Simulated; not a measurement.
# GeF2 (model cell, started as fluorite): from the cell to its phonons, part 2 of 2

Aim: the vibrations of GeF2 (model cell, started as fluorite), their spectra, and whether the structure is stable.

DFT PBEsol, scalar-relativistic, plane waves, PAW.

So far. Step 4 (Tight relaxation): The forces vanish by symmetry and the pressure is 0.001 GPa, within the tolerances set. The cell now holds 13.51 Å³/atom. Step 5 (Modes at Γ): Before it was imposed, the acoustic sum rule was missed by 1.9e-5 eV/Å² and the charge sum rule by 2.1e-5 e. Small misses are needed for a sound result but don't prove that mesh and cutoff are converged. The lowest optical mode is imaginary, 112.5i cm⁻¹, so the energy falls along it. The relaxed cell has a = 5.453 Å (conventional setting).

The structure was built from a prototype and need not be the compound's stable phase.

## 6. The dispersion (continued)

Tetrahedra on a 20×20×20 mesh, mean over bins of 5 cm-1. Interpolated from a 4×4×4 q mesh. The phonon density of states by wavenumber; read off at these points:

wavenumber (cm⁻¹), phonon density of states (1/cm⁻¹/cell) and a bar:
```
     -142     0.0027 #
     -122     0.0649 #######################
     -118     0.0857 ##############################
     -108     0.0313 ###########
      -88     0.0033 #
      -72     0.0016 #
      -52     0.0005 
      -32     0.0003 
      -18     0.0003 
        2     0.0003 
       18     0.0011 
       38     0.0062 ##
       52     0.0186 #######
       72     0.0310 ###########
       82     0.0453 ################
       92     0.0193 #######
      108     0.0278 ##########
      128     0.0261 #########
      142     0.0201 #######
      162     0.0063 ##
      182     0.0480 #################
      188     0.0613 #####################
      198     0.0302 ###########
      212     0.0513 ##################
      218     0.0494 #################
      232     0.0319 ###########
      252     0.0056 ##
      268     0.0000 
      288     0.0000 
      308     0.0000 
      322     0.0038 #
      342     0.0335 ############
      348     0.0473 #################
      358     0.0229 ########
      378     0.0000
```

The partial phonon density of states has structure finer than the step of the table below, so its rows give means over 20 cm⁻¹, whole bins alone (the curve runs from -153 to 396 cm⁻¹). Peaks (cm⁻¹: height): F -115.3: 0.0329, 81.7: 0.0290, 119.7: 0.0203, 185.4: 0.0330, 226.9: 0.0339, 347.8: 0.0370; Ge -118.8: 0.0428, 81.7: 0.0131, 119.7: 0.0137, 185.4: 0.0195, 216.5: 0.0172.

Phonopy on the run's constants, 17x17x17 mesh, Gaussian sigma 3.9 cm-1. Interpolated from a 4×4×4 q mesh. The partial phonon density of states by wavenumber; means over each step; values in 1/cm⁻¹/cell:

```
wavenumber (cm⁻¹)        F       Ge
             -140  0.00864  0.00697
             -120   0.0296   0.0331
             -100  0.00974  0.00823
              -80  0.00157   6.0e-4
              -60   8.2e-4   2.8e-4
              -40   1.5e-4   7.0e-5
              -20   3.3e-4   1.1e-4
                0   2.4e-5   4.5e-5
               20   6.4e-4   6.8e-4
               40  0.00726  0.00368
               60   0.0137  0.00678
               80   0.0243   0.0109
              100   0.0171  0.00737
              120   0.0190   0.0122
              140   0.0119  0.00874
              160  0.00630  0.00411
              180   0.0242   0.0144
              200   0.0264   0.0106
              220   0.0322   0.0142
              240   0.0185  0.00194
              260  0.00255   2.0e-6
              280   2.3e-6        0
              300   4.9e-5   1.0e-7
              320  0.00334   1.6e-4
              340   0.0231  0.00201
              360   0.0175  0.00253
              380   9.3e-4   3.5e-4
```

Symmetry leaves 8 wavevectors to solve. The lowest mode among them, the acoustic zeros apart, lies at q = (0, 0.25, -0.25) and is imaginary, 131.9i cm⁻¹, so the energy falls along it. Between them the interpolated path dips to 143i cm⁻¹.

## 7. Another isotope

An isotope changes the mass and not the force constants, so no new electronic calculation is needed; the shifts show which modes move this element.

The same force constants with the mass of Ge changed from 72.630 to 75.921 u (phonopy, no LO-TO term). Both lists are sorted by frequency; levels can cross, so a row need not hold one and the same mode. Modes under 3 cm⁻¹ are left out. Isotope shifts, by row:

```
          q  rank  natural mass (cm⁻¹)  changed mass (cm⁻¹)
      0 0 0     1               -112.5               -111.7
      0 0 0     2               -112.5               -111.7
      0 0 0     3               -112.5               -111.7
      0 0 0     7                260.6                260.6
      0 0 0     8                260.6                260.6
      0 0 0     9                260.6                260.6
   0 0 0.25     1               -115.4               -114.1
   0 0 0.25     2               -115.4               -114.1
   0 0 0.25     3                74.21                73.43
   0 0 0.25     4                74.21                73.43
   0 0 0.25     5                115.4                113.8
   0 0 0.25     6                216.2                215.8
   0 0 0.25     7                240.9                240.9
   0 0 0.25     8                240.9                240.9
   0 0 0.25     9                353.1                  351
   0 0 -0.5     1               -124.5               -122.9
   0 0 -0.5     2               -124.5               -122.9
   0 0 -0.5     3                47.78                47.52
   0 0 -0.5     4                116.8                115.8
   0 0 -0.5     5                116.8                115.8
   0 0 -0.5     6                216.2                216.2
   0 0 -0.5     7                216.2                216.2
   0 0 -0.5     8                237.3                233.4
   0 0 -0.5     9                312.2                312.2
0 0.25 0.25     1               -130.4               -129.3
0 0.25 0.25     2               -130.4               -129.3
0 0.25 0.25     3                56.51                55.83
0 0.25 0.25     4                56.51                55.83
0 0.25 0.25     5                160.2                157.5
0 0.25 0.25     6                193.3                193.3
0 0.25 0.25     7                229.4                229.2
0 0.25 0.25     8                229.4                229.2
0 0.25 0.25     9                370.4                368.5
```

A mode of this element alone would shift by -2.19 %. The highest zone-centre frequency without the field goes from 260.6 to 260.6 cm⁻¹ (+0.0 %).

## 8. Outcome

```json
{
  "space group after relaxation (within 0.01 Å)": "Fm-3m",
  "volume per atom": "13.5 Å³",
  "gap on the k-mesh": "3.71 eV",
  "highest optical mode at the zone centre (no LO-TO term)": "261 cm⁻¹",
  "top of the zone-centre spectrum with the field": "376 cm⁻¹",
  "lowest optical zone-centre mode": "-113 cm⁻¹",
  "mean high-frequency dielectric constant": "3.90",
  "largest Born charge (third of the trace)": "3.51 e",
  "lowest mode on the q mesh (acoustic modes at Γ apart)": "-132 cm⁻¹",
  "highest frequency on the path or at a solved wavevector": "376 cm⁻¹",
  "imaginary modes on the 4×4×4 q mesh": "yes"
}
```

**Reading.** Modes are clearly imaginary (beyond 10i cm⁻¹) at 8 of the 8 irreducible wavevectors, most at q = (0, 0.25, -0.25) (131.9i cm⁻¹), so this structure is not a minimum of the energy. Without the field, the optical modes at Γ span -113 to 261 cm⁻¹ (negative means imaginary). The highest mode in this list at Γ, 260.6 cm⁻¹, is mostly motion of F (100 % of the kinetic energy). With the macroscopic field of the longitudinal modes the top of the zone-centre spectrum lies at 376 cm⁻¹, against 261 cm⁻¹ without it. Averaged over orientations, the strongest Raman line at 532 nm and 300 K is at 261 cm⁻¹. The program warns that the interpolation holds no quadrupole term, so branches close to Γ can be off in this crystal. The starting cell was built on a prototype and not taken from a measurement, so the phase need not exist. These are harmonic frequencies at zero temperature: anharmonic shifts, linewidths and thermal expansion are left out.

Wall times in the study that this comes from, which may hold more runs than are used here (PBEsol, GeF2, cutoff 420 eV), all on 4 threads of Arm Neoverse V1, shared host:

| run | atoms | k-mesh | q-mesh | runs | wall time |
| --- | --- | --- | --- | --- | --- |
| SCF | 3 | 6×6×6 | – | 1 | 0.44 s |
| cell relaxation | 3 | 6×6×6 | – | 2 | 1.2 to 2 s each |
| cell relaxation | 3 | 8×8×8 | – | 1 | 1.5 s |
| DFPT phonons and Raman tensors | 3 | 8×8×8 | – | 1 | 96 s |
| DFPT phonons | 3 | 8×8×8 | 4×4×4 | 1 | 1.8 min |
| SCF | 12 | 6×4×4 | – | 8 | 6.7 to 9.6 s each |
| cell relaxation | 12 | 6×4×4 | – | 1 | 4 min |
| SCF | 12 | 6×6×2 | – | 19 | 3.5 to 7.1 s each |
| cell relaxation | 12 | 6×6×2 | – | 3 | 68 s to 4.6 min each |

[Logs are printed without paths, hosts, clocks, repeated set-up lines and the standing remarks that a program may print on its own settings, such as how far it seeks lower states.]

[Hosts, paths, dates, database ids (printed as entryN), source tags and the programs' standing remarks are cut or masked in the printed files.]
